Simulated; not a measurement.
# What other settings do to the phonons of TiSn (model cell, started as rocksalt type)

Aim: a phonon run on TiSn (model cell, started as rocksalt type) at the usual settings, then tests of other inputs against it.

Calculated with an electronic-structure code; DFT PBE, scalar-relativistic, plane waves, PAW.

The structure was built from a prototype and need not be the compound's stable phase.

### Step 1. The structure

It takes space group Fm-3m (No. 225, cubic). The conventional cell has a = 5.601 Å, b = 5.601 Å, c = 5.601 Å, α = 90.00°, β = 90.00°, γ = 90.00°. Ti has 6 Sn at 2.80 Å nearest. Nearest to Sn lie 6 Ti at 2.80 Å. Farther neighbours are not listed.

### Step 2. Phonons on a q mesh

The cell comes from relaxations at this level that are not shown. Stability and thermal properties need the whole zone. Linear response on a 4×4×4 q mesh gives force constants as far as a supercell of that size would.

Input file input.yaml:

```yaml
crystal:
  lattice:
    - [0.0, 2.8005900653, 2.8005900653]
    - [2.8005900653, 0.0, 2.8005900653]
    - [2.8005900653, 2.8005900653, 0.0]
  atoms:
    - { symbol: Ti, position: [0.0, 0.0, 0.0] }
    - { symbol: Sn, position: [0.5, 0.5, 0.5] }
kpoints:
  mp_grid: { grid: [12, 12, 12] }
hamiltonian:
  xc: pbe
scf:
  occupations: { method: methfessel_paxton, width: 0.15 }
output:
  eigenvalues: true
phonons:
  method: dfpt
  qmesh: [4, 4, 4]
  temperatures: { t_max: 1000, t_step: 50 }
  qpath:
    path:
      - [[0.0, 0.0, 0.0], [0.5, 0.0, 0.5], [0.625, 0.25, 0.625]]
      - [[0.375, 0.375, 0.75], [0.0, 0.0, 0.0], [0.5, 0.5, 0.5], [0.5, 0.25, 0.75], [0.5, 0.0, 0.5]]
    npoints: 10
```

Run with:

```
$ dft run input.yaml --threads 4 --pin off --max-ram 7168MiB --backend cpu --events-out ev --progress --plain --runs-dir out
```

Numbers of over 12 decimals in the logs are rounded to 6 here.

The log of the run:

```text
Engine: dft, aarch64-unknown-linux-gnu
Pseudopotentials: kind: paw
Pseudopotential: Ti, paw, valence charge 12, recommended cutoff 420 eV (normal), Ti.paw
Pseudopotential: Sn, paw, valence charge 14, recommended cutoff 420 eV (normal), Sn.paw
Functional definition: PBE
  parameter kappa = 0.804
  parameter beta = 0.066725
  exchange = pbe_x(kappa = kappa, mu = beta*pi^2/3)
  correlation = pbe_c(beta = beta)
Crystal: 2 atoms, lattice volume = 43.932 Å³
Basis set: ecut = 420 eV, 869 PW (Γ), exchange–correlation on 54×54×54 points (8 copies of the dense FFT grid, shifted against one another)
Bands: 17, of which v1, the nominal top of the filled ones, is band 13 counted from 1 (12 counted from 0)
Symmetry: 48 space group operations
k-points: 72 of 1728
Non-local potential: Ti, projectors of the file, l = 0: 3, l = 1: 2, l = 2: 3, l = 3: 1
Non-local potential: Sn, projectors of the file, l = 0: 2, l = 1: 2, l = 2: 2, l = 3: 2
PAW form: soft (Blöchl's): semilocal exchange-correlation on the pseudo side does not see the compensation charge
PAW one-centre angular grid: Ti, 590 points (default); XC on 64 Gauss nodes
PAW one-centre angular grid: Sn, 590 points (default); XC on 64 Gauss nodes
Initial density: superposition of atomic densities (neutral atoms: chi_scale 0, normalization atom), corrected by the library's trained network
Initial wavefunctions: pseudopotential atomic-orbital guess
Functional: x = pbe(κ = 0.804, μ = 0.219515), c = pbe(β = 0.066725)
SCF iter   1: F=—  HF=-8524.008898 eV  |F-HF|=—  |Δ(HF+E_count)|=         —  Δρ=7.08e-3  dr2=3.09e-2  ethr=1.77e-3  ⟨swp⟩=5.0  Hψ=5958  notcnv=0
preconditioner: auto → Kerker (q_TF=auto, 2.500 Å⁻¹)  [metal: Δε(μ)=0.012 eV  Ē_g=14.667 eV  σ=0.150 eV  W_gap=0.07  n_scr=14 (ndim 8)  ℏωp=23.8 eV  f_vac=0.000  D(μ)=0.81/eV (n_scr^D=0)]
SCF iter   2: F=—  HF=-8524.005561 eV  |F-HF|=—  |Δ(HF+E_count)|=   3.34e-3  S|Δr|=    0.00e0  Δρ=3.69e-3  dr2=8.24e-3  ethr=1.19e-4  ⟨swp⟩=1.2  Hψ=1816  notcnv=0
SCF iter   3: F=—  HF=-8524.004537 eV  |F-HF|=—  |Δ(HF+E_count)|=   1.02e-3  S|Δr|=    0.00e0  Δρ=5.68e-4  dr2=1.93e-4  ethr=3.17e-5  ⟨swp⟩=2.0  Hψ=1389  notcnv=0
SCF iter   4: F=—  HF=-8524.004522 eV  |F-HF|=—  |Δ(HF+E_count)|=   1.55e-5  S|Δr|=    0.00e0  Δρ=1.09e-4  dr2=4.98e-6  ethr=7.40e-7  ⟨swp⟩=2.1  Hψ=1550  notcnv=0
SCF iter   5: F=—  HF=-8524.004519 eV  |F-HF|=—  |Δ(HF+E_count)|=   2.07e-6  S|Δr|=    0.00e0  Δρ=3.06e-5  dr2=6.83e-7  ethr=1.91e-8  ⟨swp⟩=2.0  Hψ=1853  notcnv=0
SCF iter   6: F=—  HF=-8524.004520 eV  |F-HF|=—  |Δ(HF+E_count)|=   7.16e-7  S|Δr|=    0.00e0  Δρ=1.22e-5  dr2=5.32e-8  ethr=2.63e-9  ⟨swp⟩=2.0  Hψ=1855  notcnv=0
SCF iter   7: F=—  HF=-8524.004520 eV  |F-HF|=—  |Δ(HF+E_count)|=  4.97e-10  S|Δr|=    0.00e0  Δρ=2.59e-6  dr2=4.38e-9  ethr=2.05e-10  ⟨swp⟩=2.0  Hψ=1469  notcnv=0
SCF iter   8: F=—  HF=-8524.004520 eV  |F-HF|=—  |Δ(HF+E_count)|=  1.22e-10  S|Δr|=    0.00e0  Δρ=5.68e-7  dr2=2.04e-10  ethr=1.69e-11  ⟨swp⟩=2.0  Hψ=1375  notcnv=0
SCF iter   9: F=-8524.004520 eV  HF=-8524.004520 eV  |F-HF|=5.46e-12  |Δ(HF+E_count)|=  3.82e-11  S|Δr|=    0.00e0  Δρ=1.15e-7  dr2=4.99e-12  ethr=1.00e-12  ⟨swp⟩=4.7  Hψ=5165  notcnv=0
SCF 1 converged in 9 iterations: F = -8524.004520 eV  dr2 = 4.99e-12
  greatest PAW one-centre occupation: 0.999 electrons in one spin orbital (limit 2), on the Ti atom at site 0 (counted from 0), in its partial waves of l = 0
Initial density: read from a saved state, or passed on in memory by an earlier SCF of this step, an earlier step, the calling program or the single point that the run made first
iter 1 solved again at ethr=1.54e-8 eV; its pass at ethr=3.10e-3 eV (dr2=4.00e-6 eV) is discarded
SCF iter   1: F=—  HF=-8524.004519 eV  |F-HF|=—  |Δ(HF+E_count)|=         —  Δρ=1.52e-7  dr2=1.02e-11  ethr=1.54e-8  ⟨swp⟩=3.8  Hψ=9061  notcnv=0
eigensolver tolerance schedule: the retry pair's looser diagonalisation over-reported the residual by 392810.57 of it (diagonalisation noise at an unbounded share of the residual, at the tolerance the schedule requests for it); recorded, not acted on — ethr = c·dr2/N_el stays at c = 1.0e-1
preconditioner: auto → Kerker (q_TF=auto, 2.500 Å⁻¹)  [metal: Δε(μ)=0.034 eV  Ē_g=14.556 eV  σ=0.150 eV  W_gap=0.19  n_scr=14 (ndim 8)  ℏωp=23.8 eV  f_vac=0.000  D(μ)=0.79/eV (n_scr^D=0)]
SCF iter   2: F=—  HF=-8524.004520 eV  |F-HF|=—  |Δ(HF+E_count)|=   7.99e-7  S|Δr|=    0.00e0  Δρ=1.31e-7  dr2=6.66e-12  ethr=1.00e-12  ⟨swp⟩=2.6  Hψ=5120  notcnv=0
SCF iter   3: F=-8524.004520 eV  HF=-8524.004520 eV  |F-HF|=0.00e0  |Δ(HF+E_count)|=  5.46e-12  S|Δr|=    0.00e0  Δρ=9.68e-8  dr2=3.68e-12  ethr=1.00e-12  ⟨swp⟩=1.0  Hψ=2736  notcnv=0
SCF 2 converged in 3 iterations: F = -8524.004520 eV  dr2 = 3.68e-12
phonons: the bands overlap, so this run is a metal and interpolates without the dipole-dipole term. If the crystal is really an insulator or semiconductor, its LO-TO splitting is missing
NSCF: frozen V_eff on 72 k-points
NSCF: frozen V_eff on 163 k-points
DFPT response loops at q = (0, 0, 0) (fractional): preconditioner auto → Kerker (q_TF=auto, 2.500 Å⁻¹) (partly filled bands, converged f_vac=0.000); β = 1.00, the filter's whole step (`scf.mixing.beta` (0.50) is not read by the response loops under this deck's `scf.mixing.preconditioner`; to damp them name `kerker` or `kerker_dos`, under which they read `scf.mixing.beta`, and type it under 1.00, their step now; both keys bind the ground state too); Broyden in place of MSR1
NSCF: frozen V_eff on 1872 k-points
DFPT response loops at q = (0, 0, 0.25) (fractional): mixed as the last ones told, above
NSCF: frozen V_eff on 952 k-points
DFPT response loops at q = (0, 0, -0.5) (fractional): mixed as the last ones told, above
NSCF: frozen V_eff on 1020 k-points
DFPT response loops at q = (0, 0.25, 0.25) (fractional): mixed as the last ones told, above
NSCF: frozen V_eff on 3456 k-points
DFPT response loops at q = (0, 0.25, -0.5) (fractional): mixed as the last ones told, above
NSCF: frozen V_eff on 1872 k-points
DFPT response loops at q = (0, 0.25, -0.25) (fractional): mixed as the last ones told, above
NSCF: frozen V_eff on 560 k-points
DFPT response loops at q = (0, -0.5, -0.5) (fractional): mixed as the last ones told, above
NSCF: frozen V_eff on 1020 k-points
DFPT response loops at q = (0.25, -0.5, -0.25) (fractional): mixed as the last ones told, above
SCF converged after 9 iterations
Stability not checked: this state was not tested for a lower state beside it, because cold or Methfessel-Paxton smearing, or corrected tetrahedra, fill the levels in a way that the test cannot read (fill_not_monotonic; see scf.lower_state_search)
Free energy (F): -8524.004520 eV
Harris-Foulkes:  -8524.004520 eV  (|F-HF|=5.46e-12)
Internal energy: -8524.005485 eV  (E = F + TS)
E sigma→0 (E₀):  -8524.004761 eV
Entropy (-TS):   0.000965 eV (0.482 meV/atom)
Fermi energy:    11.864670 eV
--- Per-component energies (eV) ---
  E_band       = -242.344478
  E_kinetic    = 459.968141
  E_local      = -1710.189696  (includes V_loc(G=0)·N_el)
  E_nonlocal   = -22.471320
  E_hartree    = 888.801841
  E_xc         = -479.812862
  E_vxc        = -217.944053  (∫ρ·V_xc dr)
  E_paw        = -5185.879777  (= ΣΔE_a)
  E_vpaw       = -529.311342  (= ΣTr[D̂ρ^β])
  E_aug_tail   = 0.000113  (compensation charges beyond the density's cutoff)
  E_ewald      = -2474.421926
  E_smearing   = 0.000965  (= −TS)
  E_closure    = 0.000000  (closes the sum)
  Σ components = -8524.004520   (vs F -8524.004520, Δ=0.00e0)
--- Band table (eV; the first three rows and the last of 72) ---
  k-point 0: bands = [... 9 lower, 2.1748, 11.9576, 11.9576, 11.9576, 12.2997, 12.2997, 15.1870, 15.1870]
  k-point 1: bands = [... 9 lower, 2.2773, 11.7727, 11.9228, 11.9228, 12.1732, 12.1732, 14.7530, 15.4408]
  k-point 2: bands = [... 9 lower, 2.5809, 11.1497, 11.5643, 11.5643, 12.2117, 12.2117, 14.0228, 16.0191]
  k-point 71: bands = [... 9 lower, 5.2204, 9.2437, 9.2437, 9.9389, 13.1094, 13.1094, 13.1492, 13.3648]
--- Phonons (Γ-DFPT): 2 representative perturbations + reference (Σ response iterations 6) ---
  ASR residual: 3.163e-5 → 0.000e0 eV/Å²; symmetrization residual: 3.976e-6 eV/Å²
  ASR residual per site (eV/Å²): 3.16e-5 1.23e-6
  Γ frequencies (cm⁻¹): 0.00 0.00 0.00 241.40 241.40 241.40
--- Phonons (arbitrary-q DFPT): 8 irreducible q on the 4×4×4 mesh ---
  q = [0.0000, 0.0000, 0.0000] (star 1, of the zone-centre solve; hermiticity 1.09e-6, symmetrization 1.99e-12): -0.00 0.00 0.00 241.40 241.40 241.40
  q = [0.0000, 0.0000, 0.2500] (star 8, 2 solved perturbations on 936 of 1728 k-point pairs; hermiticity 1.17e-6, symmetrization 1.96e-12): 77.50 77.50 96.47 218.00 218.00 228.07
  q = [0.0000, 0.0000, -0.5000] (star 4, 2 solved perturbations on 476 of 1728 k-point pairs; hermiticity 9.89e-14, symmetrization 5.62e-13): 135.54 135.54 149.96 180.50 180.50 223.29
  q = [0.0000, 0.2500, 0.2500] (star 6, 4 solved perturbations in 1608 linear systems a pass and spin channel, the states on 510 of 1728 k-point pairs; hermiticity 2.69e-6, symmetrization 2.88e-13): 32.78 32.78 135.41 194.19 233.00 233.00
  q = [0.0000, 0.2500, -0.5000] (star 24, 4 solved perturbations in 5328 linear systems a pass and spin channel, the states on 1728 of 1728 k-point pairs; hermiticity 1.58e-6, symmetrization 4.12e-13): 98.05 99.03 99.24 210.35 216.13 229.52
  q = [0.0000, 0.2500, -0.2500] (star 12, 4 solved perturbations in 2892 linear systems a pass and spin channel, the states on 936 of 1728 k-point pairs; hermiticity 9.63e-7, symmetrization 2.12e-12): 35.02 132.78 146.08 187.25 207.98 233.26
  q = [0.0000, -0.5000, -0.5000] (star 3, 4 solved perturbations in 886 linear systems a pass and spin channel, the states on 280 of 1728 k-point pairs; hermiticity 9.32e-7, symmetrization 5.24e-13): -11.35 53.88 53.88 222.76 222.76 228.99
  q = [0.2500, -0.5000, -0.2500] (star 6, 4 solved perturbations in 1544 linear systems a pass and spin channel, the states on 510 of 1728 k-point pairs; hermiticity 2.74e-8, symmetrization 7.80e-12): 46.09 46.09 142.69 198.95 227.96 227.96
  sum rule: each row above includes the acoustic sum rule's correction from the zone centre's row sums; it moved no ω² by more than (0.42 cm⁻¹)²
  mesh force constants: q→R imaginary residual 5.97e-18; ASR residual 3.163e-5 → 0.000e0 eV/Å²; symmetrization residual 3.553e-15 eV/Å²
  interpolated dispersion: 62 rows × 6 modes
  density of states and harmonic sums: on the 20×20×20 q-mesh, interpolated from the force constants of a 4×4×4 supercell (no non-analytic term)
  largest difference from the sums on the solved wave vectors: F 2.31e-2 eV, S 3.12e-5 and C_V 8.01e-6 eV/K
  zero-point energy: 0.057417 eV/cell   skipped modes (ω ≤ 0): 4, of them read as no rigid motion or as one in doubt: 1 (3.750e-4 modes/cell left out, lowest -11.35 cm⁻¹)   left out of the sums: 1.25e-4 of the cell's modes: C_V's classical limit lies that fraction below 3 k_B per atom; for a crystal, a wire or a layer, F and S can be off by more, and a phonons.interpolated_qmesh denser along its periods is the remedy for the sampling
```

Run time: 5.8 min. Hardware: 4 threads of Arm Neoverse V2, shared host; peak memory 3.2 GiB; 23 min of CPU time.

The column dr2 measures how far the density is from self-consistency, as an energy; F and HF (Harris–Foulkes) agree once it is small.

This step gave:

```
volume per atom                                         : 21.97 Å³
gap on the k-mesh                                       : 0 eV
sum-rule residual before enforcement                    : 3.16e-5 eV/Å²
lowest frequency on the path                            : -11.35 cm⁻¹
point group                                             : m-3m
highest frequency on the path or at a solved wavevector : 241.4 cm⁻¹
highest optical mode at the zone centre (no LO-TO term) : 241.4 cm⁻¹
lowest optical zone-centre mode                         : 241.4 cm⁻¹
lowest mode on the q mesh (acoustic modes at Γ apart)   : -11.35 cm⁻¹
```

Frequencies (cm⁻¹) solved at each irreducible wavevector; negative means imaginary. Frequencies by wavevector, by row:

```csv
q in reciprocal lattice units,star,mode 1,mode 2,mode 3,mode 4,mode 5,mode 6
0 0 0,1,0,0,0,241.4,241.4,241.4
0 0 0.25,8,77.5,77.5,96.5,218,218,228.1
0 0 -0.5,4,135.5,135.5,150,180.5,180.5,223.3
0 0.25 0.25,6,32.8,32.8,135.4,194.2,233,233
0 0.25 -0.5,24,98,99,99.2,210.3,216.1,229.5
0 0.25 -0.25,12,35,132.8,146.1,187.2,208,233.3
0 -0.5 -0.5,3,-11.3,53.9,53.9,222.8,222.8,229
0.25 -0.5 -0.25,6,46.1,46.1,142.7,198.9,228,228
```

Symmetry leaves 8 wavevectors to solve. The lowest mode among them, the acoustic zeros apart, lies at q = (0, -0.5, -0.5) and is imaginary, 11.3i cm⁻¹, so the energy falls along it.

### Step 3. Test: Methfessel-Paxton smearing 0.05 eV

The change under test: Methfessel-Paxton smearing 0.05 eV. Smearing changes how the states near the Fermi level or the gap screen a displacement. Against the base run the input also has a 2×2×2 q mesh.

Edit input.yaml of step 2 so:

```diff
@@ -13,3 +13,3 @@
 scf:
-  occupations: { method: methfessel_paxton, width: 0.15 }
+  occupations: { method: methfessel_paxton, width: 0.05 }
 output:
@@ -18,3 +18,3 @@
   method: dfpt
-  qmesh: [4, 4, 4]
+  qmesh: [2, 2, 2]
   temperatures: { t_max: 1000, t_step: 50 }
```

The log of the run:

```text
[...]
Crystal: 2 atoms, lattice volume = 43.932 Å³
Basis set: ecut = 420 eV, 869 PW (Γ), exchange–correlation on 54×54×54 points (8 copies of the dense FFT grid, shifted against one another)
Bands: 17, of which v1, the nominal top of the filled ones, is band 13 counted from 1 (12 counted from 0)
Symmetry: 48 space group operations
k-points: 72 of 1728
[...]
SCF iter   1: F=—  HF=-8524.008895 eV  |F-HF|=—  |Δ(HF+E_count)|=         —  Δρ=7.12e-3  dr2=3.09e-2  ethr=1.77e-3  ⟨swp⟩=5.8  Hψ=6300  notcnv=0
[...]
SCF iter   9: F=-8524.004656 eV  HF=-8524.004656 eV  |F-HF|=3.64e-12  |Δ(HF+E_count)|=  4.00e-11  S|Δr|=    0.00e0  Δρ=1.15e-7  dr2=4.77e-12  ethr=1.00e-12  ⟨swp⟩=4.6  Hψ=5123  notcnv=0
SCF 1 converged in 9 iterations: F = -8524.004656 eV  dr2 = 4.77e-12
[...]
SCF iter   3: F=-8524.004656 eV  HF=-8524.004656 eV  |F-HF|=0.00e0  |Δ(HF+E_count)|=    0.00e0  S|Δr|=    0.00e0  Δρ=1.12e-7  dr2=5.01e-12  ethr=1.00e-12  ⟨swp⟩=1.0  Hψ=2736  notcnv=0
SCF 2 converged in 3 iterations: F = -8524.004656 eV  dr2 = 5.01e-12
[...]
NSCF: frozen V_eff on 72 k-points
[...]
SCF converged after 9 iterations
[...]
Free energy (F): -8524.004656 eV
[...]
Internal energy: -8524.004456 eV  (E = F + TS)
E sigma→0 (E₀):  -8524.004606 eV
Entropy (-TS):   -0.000200 eV (-0.100 meV/atom)
Fermi energy:    11.890052 eV
[...]
--- Band table (eV; the first three rows and the last of 72) ---
  k-point 0: bands = [... 9 lower, 2.1747, 11.9592, 11.9592, 11.9592, 12.3015, 12.3015, 15.1868, 15.1868]
  k-point 1: bands = [... 9 lower, 2.2771, 11.7742, 11.9244, 11.9244, 12.1750, 12.1750, 14.7530, 15.4408]
  k-point 2: bands = [... 9 lower, 2.5807, 11.1506, 11.5657, 11.5657, 12.2135, 12.2135, 14.0235, 16.0194]
  k-point 71: bands = [... 9 lower, 5.2202, 9.2438, 9.2438, 9.9394, 13.1111, 13.1111, 13.1514, 13.3663]
[...]
ASR residual: 3.176e-5 → 0.000e0 eV/Å²; symmetrization residual: 8.907e-6 eV/Å²
  ASR residual per site (eV/Å²): 3.18e-5 1.79e-6
  Γ frequencies (cm⁻¹): 0.00 0.00 0.00 239.76 239.76 239.76
--- Phonons (arbitrary-q DFPT): 3 irreducible q on the 2×2×2 mesh ---
[...]
interpolated dispersion: 62 rows × 6 modes
[...]
```

It took 51 s on 4 threads; peak memory 1.2 GiB.

This step gave:

```
sum-rule residual before enforcement                    : 3.18e-5 eV/Å²
lowest frequency on the path                            : -23.21 cm⁻¹
highest frequency on the path or at a solved wavevector : 239.8 cm⁻¹
highest optical mode at the zone centre (no LO-TO term) : 239.8 cm⁻¹
lowest optical zone-centre mode                         : 239.8 cm⁻¹
lowest mode on the q mesh (acoustic modes at Γ apart)   : -23.21 cm⁻¹
```

Frequencies (cm⁻¹) solved at each irreducible wavevector; negative means imaginary. Frequencies by wavevector, by row:

```csv
q in reciprocal lattice units,star,mode 1,mode 2,mode 3,mode 4,mode 5,mode 6
0 0 0,1,0,0,0,239.8,239.8,239.8
0 0 -0.5,4,135.5,135.5,150,180.5,180.5,223.3
0 -0.5 -0.5,3,-23.2,48.2,48.2,217.6,217.6,227.6
```

Patterns of degenerate modes are one choice out of their space. The modes at Γ (shares of kinetic energy by element, %):

```csv
mode,frequency (cm⁻¹),symmetry,Ti %,Sn %
1,0.0,acoustic,29,71
2,0.0,acoustic,29,71
3,0.0,acoustic,29,71
4,239.8,T1u,71,29
5,239.8,T1u,71,29
6,239.8,T1u,71,29
```

Displacements in mode 6 (239.8 cm⁻¹), the largest set to 1:
```
Ti1  0.00  0.22  1.00
Sn2  0.00 -0.09 -0.40
```

With Methfessel-Paxton smearing 0.05 eV the modes at Γ move by up to 1.6 cm⁻¹.

(Part 1 of 2 ends here.)

[Logs are printed without paths, hosts, clocks, repeated set-up lines and the standing remarks that a program may print on its own settings, such as how far it seeks lower states.]

[Hosts, paths, dates, database ids (printed as entryN), source tags and the programs' standing remarks are cut or masked in the printed files.]
